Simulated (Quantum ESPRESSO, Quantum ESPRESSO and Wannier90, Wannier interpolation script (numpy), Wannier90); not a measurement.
## Berry curvature and Hall response of 1T VSSe monolayer

Wanted: a Wannier model of 1T VSSe monolayer with spin–orbit coupling, checked against the run, and its Hall response.

Calculated with Quantum ESPRESSO and Wannier90; PBE, plane waves, spinors with spin–orbit coupling; Wannier interpolation.

## 1. Set-up

The cell holds 3 atoms: 1 V, 1 S and 1 Se. Its edges and angles: a = 3.643 Å, b = 3.643 Å, c = 16.060 Å, α = 90.0°, β = 90.0°, γ = 120.0°. own sheet built from covalent radii, 13 A of vacuum; start for a relaxation. Vacuum lies along c.

 

## 2. Coarse relaxation

The built sheet is only a guess, so atoms and in-plane cell are relaxed first, cheaply: no spin–orbit coupling and a coarse mesh. The height of the cell is held.

File relax.in:

```
&control
  calculation = 'vc-relax', prefix = 'w', outdir = './tmp', pseudo_dir = './pseudo', forc_conv_thr = 2e-03, etot_conv_thr = 1e-5, nstep = 45
/
&system
  ibrav = 0, nat = 3, ntyp = 3
  ecutwfc = 77
  occupations = 'smearing', smearing = 'fd', degauss = 0.003675
  nspin = 2
  starting_magnetization(1) = 0.231
/
&electrons
  conv_thr = 1e-09, mixing_beta = 0.4, electron_maxstep = 100
/
&ions
/
&cell
  cell_dofree = '2Dxy', press_conv_thr = 2.0
/
CELL_PARAMETERS angstrom
 3.6426600000 0.0000000000 0.0000000000
 -1.8213300000 3.1546360000 0.0000000000
 0.0000000000 0.0000000000 16.0600000000
ATOMIC_SPECIES
 V 1.0 V.upf
 S 1.0 S.upf
 Se 1.0 Se.upf
ATOMIC_POSITIONS crystal
 V 0.0000000000 0.0000000000 0.5051933200
 S 0.3333333300 0.6666666700 0.5925844300
 Se 0.6666666700 0.3333333300 0.4022222500
K_POINTS automatic
 5 5 1 0 0 0
```

Run with:

```sh
OMP_NUM_THREADS=1 mpirun -n 4 pw.x -nk 4 -in relax.in > relax.out
```

Log:

```text
[excerpt: banner, timings and solver notes left out]
Program PWSCF v.7.5 starts
     bravais-lattice index     =            0
     lattice parameter (alat)  =       6.8836  a.u.
     unit-cell volume          =    1245.4034 (a.u.)^3
     number of atoms/cell      =            3
     number of atomic types    =            3
     number of electrons       =        35.00
     number of Kohn-Sham states=           22
[...]
Called by *egterg:
     Called by h_psi:
                                        0.00s GPU  (    2526 calls)
     General routines
     Parallel routines
=------------------------------------------------------------------------------=
   JOB DONE.
=------------------------------------------------------------------------------=
=------------------------------------------------------------------------------=
   JOB DONE.
=------------------------------------------------------------------------------=
[key lines of the parts left out:]
!    total energy              =    -412.33662969 Ry
total magnetization       =     0.68 Bohr mag/cell
the Fermi energy is     0.6151 ev
convergence has been achieved in  18 iterations
```

Run time: 6.9 min. Hardware: 4 MPI ranks of Arm Neoverse V1, shared host; 27 min of CPU time.

Over 15 geometries the lattice constant goes from 3.643 to 3.269 Å and the thickness between the outer atoms from 3.06 to 3.04 Å; the total force ends at 0.001 eV/Å.

## 3. Relaxation

A finer mesh and a tighter force limit finish the relaxation; a new start also renews the basis for the changed cell.

File relax.in:

```
&control
  calculation = 'vc-relax', prefix = 'w', outdir = './tmp', pseudo_dir = './pseudo', forc_conv_thr = 4e-04, etot_conv_thr = 1e-5, nstep = 45
/
&system
  ibrav = 0, nat = 3, ntyp = 3
  ecutwfc = 77
  occupations = 'smearing', smearing = 'fd', degauss = 0.003675
  nspin = 2
  starting_magnetization(1) = 0.231
/
&electrons
  conv_thr = 1e-09, mixing_beta = 0.4, electron_maxstep = 100
/
&ions
/
&cell
  cell_dofree = '2Dxy', press_conv_thr = 0.5
/
CELL_PARAMETERS angstrom
 3.2691894936 0.0000000000 0.0000000000
 -1.6345947468 2.8312011512 0.0000000000
 0.0000000000 0.0000000000 16.0600000000
ATOMIC_SPECIES
 V 1.0 V.upf
 S 1.0 S.upf
 Se 1.0 Se.upf
ATOMIC_POSITIONS crystal
 V 0.0000000000 0.0000000000 0.5052443881
 S 0.3333333333 0.6666666667 0.5921089551
 Se 0.6666666667 0.3333333333 0.4026466568
K_POINTS automatic
 8 8 1 0 0 0
```

Log:

```text
[excerpt: banner, timings and solver notes left out]
[banner, memory and clock lines left out]
     bravais-lattice index     =            0
     lattice parameter (alat)  =       6.1779  a.u.
     unit-cell volume          =    1003.1202 (a.u.)^3
     number of atoms/cell      =            3
     number of atomic types    =            3
     number of electrons       =        35.00
[...]
-0.00000340   0.00000000   0.00000000           -0.50        0.00        0.00
   0.00000000  -0.00000340   0.00000000            0.00       -0.50        0.00
  -0.00000000  -0.00000000  -0.00001397           -0.00       -0.00       -2.06
     XML data file, charge density, pseudopotentials, collected wavefunctions
                                        0.00s GPU  (    1105 calls)
                                        0.00s GPU  (    1105 calls)
[key lines of the parts left out:]
!    total energy              =    -412.33719010 Ry
total magnetization       =     0.70 Bohr mag/cell
the Fermi energy is     0.6807 ev
convergence has been achieved in  18 iterations
```

Elapsed: 2.3 min, on 4 MPI ranks.

Over 3 geometries the lattice constant goes from 3.269 to 3.268 Å and the thickness between the outer atoms from 3.04 to 3.04 Å; the total force ends at 0.01 eV/Å.

## 4. The state with spin–orbit coupling

Without spin–orbit coupling the anomalous Hall conductivity of a collinear magnet vanishes, so the run uses two-component states. It also sets the energy scale for the windows of the Wannier step. With the coupling on, the direction of the moments lowers the symmetry and decides which components may be finite.

Starting order: parallel moments, majority spin along (0.00, 0.00, 1.00).

File scf.in:

```
&control
  calculation = 'scf', prefix = 'w', outdir = './tmp', pseudo_dir = './pseudo'
/
&system
  ibrav = 0, nat = 3, ntyp = 3
  ecutwfc = 58
  occupations = 'smearing', smearing = 'fd', degauss = 0.003675
  nbnd = 49
  noncolin = .true., lspinorb = .true.
  starting_magnetization(1) = 0.231, angle1(1) = 0.0000, angle2(1) = 0.0000
/
&electrons
  conv_thr = 1e-09, mixing_beta = 0.4, mixing_mode = 'local-TF', electron_maxstep = 100
/
CELL_PARAMETERS angstrom
 3.26799452 0.00000000 0.00000000
 -1.63399726 2.83016627 0.00000000
 0.00000000 0.00000000 16.06000000
ATOMIC_SPECIES
 V 1.0 V.upf
 S 1.0 S.upf
 Se 1.0 Se.upf
ATOMIC_POSITIONS crystal
 V 0.00000000 0.00000000 0.50511847
 S 0.33333333 0.66666667 0.59208867
 Se 0.66666667 0.33333333 0.40279286
K_POINTS automatic
 7 7 1 0 0 0
```

Run with:

```sh
OMP_NUM_THREADS=1 mpirun -n 4 pw.x -nk 4 -in scf.in > scf.out
```

Log:

```text
[excerpt: banner, timings and solver notes left out]
[banner, memory and clock lines left out]
     bravais-lattice index     =            0
     lattice parameter (alat)  =       6.1756  a.u.
     unit-cell volume          =    1002.3870 (a.u.)^3
     number of atoms/cell      =            3
     number of atomic types    =            3
     number of electrons       =        35.00
     number of Kohn-Sham states=           49
     kinetic-energy cutoff     =      58.0000  Ry
     charge density cutoff     =     232.0000  Ry
     scf convergence threshold =      1.0E-09
     mixing beta               =       0.4000
     number of iterations used =            8  local-TF  mixing
     Exchange-correlation= PBE
                           (   1   4   3   4   0   0   0)
     Noncollinear calculation with spin-orbit
     celldm(1)=   6.175615  celldm(2)=   0.000000  celldm(3)=   0.000000
     celldm(4)=   0.000000  celldm(5)=   0.000000  celldm(6)=   0.000000
     crystal axes: (cart. coord. in units of alat)
               a(1) = (   1.000000   0.000000   0.000000 )
               a(2) = (  -0.500000   0.866025   0.000000 )
               a(3) = (   0.000000   0.000000   4.914329 )
     reciprocal axes: (cart. coord. in units 2 pi/alat)
               b(1) = (  1.000000  0.577350 -0.000000 )
               b(2) = (  0.000000  1.154701  0.000000 )
               b(3) = (  0.000000 -0.000000  0.203487 )
     PseudoPot. # 1 for V  read from file:
     ./pseudo/V.upf
     Pseudo is Norm-conserving + core correction, Zval = 13.0
     Generated using ONCVPSP code by D. R. Hamann
     PseudoPot. # 2 for S  read from file:
     ./pseudo/S.upf
     Pseudo is Norm-conserving + core correction, Zval =  6.0
     Generated using ONCVPSP code by D. R. Hamann
     PseudoPot. # 3 for Se read from file:
     ./pseudo/Se.upf
     Pseudo is Norm-conserving + core correction, Zval = 16.0
     Generated using ONCVPSP code by D. R. Hamann
     atomic species   valence    mass     pseudopotential
     V                13.00     1.00000     V ( 1.00)
     S                 6.00     1.00000     S ( 1.00)
     Se               16.00     1.00000     Se( 1.00)
      6 Sym. Ops. (no inversion) found
   Cartesian axes
     site n.     atom                  positions (alat units)
         1        V      tau(   1) = (   0.0000000   0.0000000   2.4823183  )
[... cut ...]
          k =-0.1429 0.2474 0.0000 (  7483 PWs)   bands (ev):
   -64.6190 -63.8123 -47.9257 -47.9093 -47.8486 -47.8444 -47.0514 -47.0281
   -46.9777 -46.9694 -46.9512 -46.9495 -38.9044 -38.6642 -38.2348 -37.7713
   -37.4672 -37.4470 -13.0995 -13.0680 -12.2789 -12.2524  -3.9137  -3.7833
    -3.5752  -3.4421  -2.5370  -2.4344  -1.9500  -1.7621  -1.3582  -1.1759
    -0.7735  -0.6055   0.3142   1.1185   1.2013   1.5161   1.6515   2.2462
     2.9648   3.1525   3.1994   3.4816   6.1417   6.1790   6.6814   6.7327
     7.5798
          k =-0.1429 0.4124 0.0000 (  7461 PWs)   bands (ev):
   -64.6146 -63.8077 -47.9187 -47.9023 -47.8483 -47.8440 -47.0421 -47.0192
   -46.9791 -46.9713 -46.9481 -46.9463 -38.9265 -38.6646 -38.2594 -37.7888
   -37.4732 -37.4610 -12.3294 -12.2845 -11.8906 -11.8675  -4.3872  -4.2780
    -3.9565  -3.9061  -3.0069  -2.8531  -2.5146  -2.3711  -1.7723  -1.6207
    -1.4420  -1.3496   0.3896   1.0851   1.1629   1.4704   1.8058   2.3249
     2.7471   3.0929   3.6231   3.9614   7.0220   7.1211   7.6401   7.6840
     8.0336
          k =-0.1429 0.5774 0.0000 (  7438 PWs)   bands (ev):
   -64.6122 -63.8052 -47.9078 -47.8922 -47.8492 -47.8450 -47.0269 -47.0047
   -46.9849 -46.9778 -46.9432 -46.9406 -38.9364 -38.6650 -38.2703 -37.7965
   -37.4843 -37.4585 -11.9100 -11.8524 -11.6819 -11.6641  -5.1471  -5.0468
    -4.1970  -4.1783  -2.8086  -2.6195  -2.5722  -2.4244  -1.9359  -1.8167
    -1.7308  -1.6942   0.4139   1.0240   1.1855   1.4519   2.0144   2.3383
     2.9674   3.3052   3.6886   4.0228   6.8495   7.0005   7.1993   7.3088
     8.9729
          k =-0.2857 0.4949 0.0000 (  7448 PWs)   bands (ev):
   -64.6121 -63.8051 -47.9133 -47.8971 -47.8497 -47.8449 -47.0339 -47.0116
   -46.9841 -46.9772 -46.9444 -46.9422 -38.9380 -38.6648 -38.2738 -37.7961
   -37.4898 -37.4580 -11.8243 -11.7611 -11.6340 -11.6213  -4.4792  -4.3853
    -4.1746  -4.1062  -3.4229  -3.3122  -2.7647  -2.6440  -2.3228  -2.2124
    -2.0680  -1.9452   0.8660   1.1041   1.3129   1.6714   1.7845   2.2001
     2.6942   3.0457   3.5157   3.8460   7.3282   7.4706   7.7955   7.9523
     8.3966
     the Fermi energy is     0.5890 ev
!    total energy              =    -412.08491733 Ry
     estimated scf accuracy    <          7.2E-10 Ry
     smearing contrib. (-TS)   =      -0.00053764 Ry
     internal energy E=F+TS    =    -412.08437969 Ry
     The total energy is F=E-TS. E is the sum of the following terms:
     one-electron contribution =   -1452.97952325 Ry
     hartree contribution      =     724.57047180 Ry
     xc contribution           =     -77.53050657 Ry
     ewald contribution        =     393.85517832 Ry
     total magnetization       =     0.00    -0.00     0.73 Bohr mag/cell
     absolute magnetization    =     0.99 Bohr mag/cell
     convergence has been achieved in  17 iterations
     XML data file, charge density, pseudopotentials, collected wavefunctions
                                        0.00s GPU  (     293 calls)
                                        0.00s GPU  (     293 calls)
```

The job ended after 82 s (4 MPI ranks; 5.4 min of CPU time).

Read from the output:

```
Fermi energy           : 0.589 eV
magnetization          : 0, 0, 0.73 μB
absolute magnetization : 0.99 μB
```

Spin moment in the sphere by atom:

```tsv
atom	x (μB)	y (μB)	z (μB)	size
V1	0.000	0.000	0.684	0.684
S2	0.000	0.000	-0.021	0.021
Se3	0.000	0.000	-0.060	0.060
```

The largest moment ends at 0.68 μB, far under the largest typed one.

## 5. Reference path

A path that lies mostly off the mesh serves as the test of the interpolation.

File bands.in:

```
&control
  calculation = 'bands', prefix = 'w', outdir = './tmp', pseudo_dir = './pseudo', verbosity = 'low'
/
&system
  ibrav = 0, nat = 3, ntyp = 3
  ecutwfc = 58
  occupations = 'smearing', smearing = 'fd', degauss = 0.003675
  nbnd = 49
  noncolin = .true., lspinorb = .true.
  starting_magnetization(1) = 0.231, angle1(1) = 0.0000, angle2(1) = 0.0000
/
&electrons
  conv_thr = 1e-09, mixing_beta = 0.4, mixing_mode = 'local-TF', electron_maxstep = 100, diago_full_acc = .true.
/
CELL_PARAMETERS angstrom
 3.26799452 0.00000000 0.00000000
 -1.63399726 2.83016627 0.00000000
 0.00000000 0.00000000 16.06000000
ATOMIC_SPECIES
 V 1.0 V.upf
 S 1.0 S.upf
 Se 1.0 Se.upf
ATOMIC_POSITIONS crystal
 V 0.00000000 0.00000000 0.50511847
 S 0.33333333 0.66666667 0.59208867
 Se 0.66666667 0.33333333 0.40279286
K_POINTS crystal_b
4
 0.00000000 0.00000000 0.00000000 10
 0.50000000 0.00000000 0.00000000 10
 0.33333333 0.33333333 0.00000000 10
 0.00000000 0.00000000 0.00000000 10
```

Run with:

```sh
OMP_NUM_THREADS=1 mpirun -n 4 pw.x -nk 4 -in bands.in > bands.out
```

Log:

```text
[excerpt: banner, timings and solver notes left out]
[banner, memory and clock lines left out]
     bravais-lattice index     =            0
     lattice parameter (alat)  =       6.1756  a.u.
     unit-cell volume          =    1002.3870 (a.u.)^3
     number of atoms/cell      =            3
     number of atomic types    =            3
     number of electrons       =        35.00
     number of Kohn-Sham states=           49
     kinetic-energy cutoff     =      58.0000  Ry
     charge density cutoff     =     232.0000  Ry
     Exchange-correlation= PBE
[...]
-64.6244 -63.8179 -47.9229 -47.9067 -47.8522 -47.8480 -47.0465 -47.0228
   -46.9843 -46.9758 -46.9523 -46.9505 -38.8764 -38.6646 -38.2023 -37.7487
   -37.4750 -37.4132 -13.8743 -13.8513 -12.7070 -12.6799  -4.7793  -4.6353
    -2.1656  -2.1281  -1.9405  -1.8908  -1.5863  -1.5645   0.1115   0.1159
     0.4971   0.9615   0.9635   1.1913   1.2426   1.2655   1.4253   1.4772
     3.8239   3.9762   4.0037   4.1402   4.9831   5.0277   5.6396   5.6702
     6.4006
     XML data file, pseudopotentials, collected wavefunctions
                                        0.00s GPU  (     676 calls)
                                        0.00s GPU  (     676 calls)
```

It took 2.1 min on 4 MPI ranks.

## 6. Non-self-consistent run

This interface needs every point of a uniform mesh, without symmetry, and many empty states for the outer window.

File nscf.in:

```
&control
  calculation = 'nscf', prefix = 'w', outdir = './tmp', pseudo_dir = './pseudo', verbosity = 'low'
/
&system
  ibrav = 0, nat = 3, ntyp = 3
  ecutwfc = 58
  occupations = 'smearing', smearing = 'fd', degauss = 0.003675
  nbnd = 112
  noncolin = .true., lspinorb = .true.
  starting_magnetization(1) = 0.231, angle1(1) = 0.0000, angle2(1) = 0.0000
  nosym = .true., noinv = .true.
/
&electrons
  conv_thr = 1e-09, mixing_beta = 0.4, mixing_mode = 'local-TF', electron_maxstep = 100, diago_full_acc = .true.
/
CELL_PARAMETERS angstrom
 3.26799452 0.00000000 0.00000000
 -1.63399726 2.83016627 0.00000000
 0.00000000 0.00000000 16.06000000
ATOMIC_SPECIES
 V 1.0 V.upf
 S 1.0 S.upf
 Se 1.0 Se.upf
ATOMIC_POSITIONS crystal
 V 0.00000000 0.00000000 0.50511847
 S 0.33333333 0.66666667 0.59208867
 Se 0.66666667 0.33333333 0.40279286
K_POINTS crystal
25
 0.0000000000 0.0000000000 0.0000000000 0.04000000
 0.0000000000 0.2000000000 0.0000000000 0.04000000
 0.0000000000 0.4000000000 0.0000000000 0.04000000
 ... (the rest of the uniform mesh)
```

Run with:

```sh
OMP_NUM_THREADS=1 mpirun -n 4 pw.x -nk 4 -in nscf.in > nscf.out
```

Log:

```text
[excerpt: banner, timings and solver notes left out]
[banner, memory and clock lines left out]
     bravais-lattice index     =            0
     lattice parameter (alat)  =       6.1756  a.u.
     unit-cell volume          =    1002.3870 (a.u.)^3
     number of atoms/cell      =            3
     number of atomic types    =            3
     number of electrons       =        35.00
     number of Kohn-Sham states=          112
     kinetic-energy cutoff     =      58.0000  Ry
     charge density cutoff     =     232.0000  Ry
[...]
14.9344  14.9690  15.2725  15.3193  15.5602  15.5675  15.8650  15.9046
    16.1866  16.2117  16.3847  16.4283  16.5573  16.5940  17.3544  17.3772
    18.4093  18.4350  18.8316  18.8723  19.0090  19.0523  19.8124  19.8897
    20.4461  20.4937  20.5194  20.5414  20.7488  20.8014  21.5832  21.6532
    21.7276  21.7866  21.9708  22.0584  23.3278  23.3780  23.6980  23.7505
     the Fermi energy is     0.6085 ev
     (compare with:     0.5890 eV, computed in scf)
     XML data file, pseudopotentials, collected wavefunctions
                                        0.00s GPU  (     448 calls)
                                        0.00s GPU  (     448 calls)
```

The job ended after 5.4 min (4 MPI ranks; 21 min of CPU time).

## 7. Overlaps, projections and spin matrices

Overlaps between neighbouring points give spreads and the position operator; the spin matrices serve the spin current.

File pw2wan.in:

```
&inputpp
  outdir = './tmp', prefix = 'w', seedname = 'w'
  write_mmn = .true., write_amn = .true., write_spn = .true., spn_formatted = .true.
/
```

Run with:

```sh
OMP_NUM_THREADS=1 mpirun -n 4 pw2wannier90.x -in pw2wan.in > pw2wannier90.out
```

Log:

```text
[excerpt: banner, timings and solver notes left out]
[banner, memory and clock lines left out]
     Reading nscf_save data
     ./tmp/w.save/
     IMPORTANT: XC functional enforced from input :
     Exchange-correlation= PBE
                           (   1   4   3   4   0   0   0)
     Any further DFT definition will be discarded
     Please, verify this is what you really want
     Check: negative core charge=   -0.000002
     Reading collected, re-writing distributed wavefunctions
      Spin CASE ( non-collinear )
  Wannier mode is: standalone
  -----------------
[...]
0.000000    0.000000    2.482326  0  1  1    1.000000
[... cut ...]
  *** Compute  A projections
  Number of local k points =       25
  AMN calculated
  ---------------
  *** Compute  M
  ---------------
  Number of local k points =       25
  MMN calculated
  ------------------
  *** Compute  Spin
  ------------------
  Number of local k points =       25
  SPIN calculated
  *** Orbital terms are not computed
  *** SHC terms are not computed
  ----------------
  *** Write bands
  ----------------
  *** Plot info is not printed
  *** Parity info is not printed
  ------------
  *** Stop pp
  ------------
     Internal routines:
     Internal routines:
```

Run time: 34 s. Hardware: 4 MPI ranks; 2.2 min of CPU time.

(Continued in part 2 of 3.)

[Logs and program files are shortened in this print: banners, set-up blocks, solver, clock and traceback lines can be left out without a mark of their own.]

[Logs are printed without paths, hosts, clocks, repeated set-up lines and the standing remarks that a program may print on its own settings, such as how far it seeks lower states.]

[Hosts, paths, dates, database ids (printed as entryN), source tags and the programs' standing remarks are cut or masked in the printed files.]

[Where a cell is said to come from a database of computed structures, the database is the Materials Project.]

[Lattice constants of own cells that a recipe calls measured were typed without a cited source.]
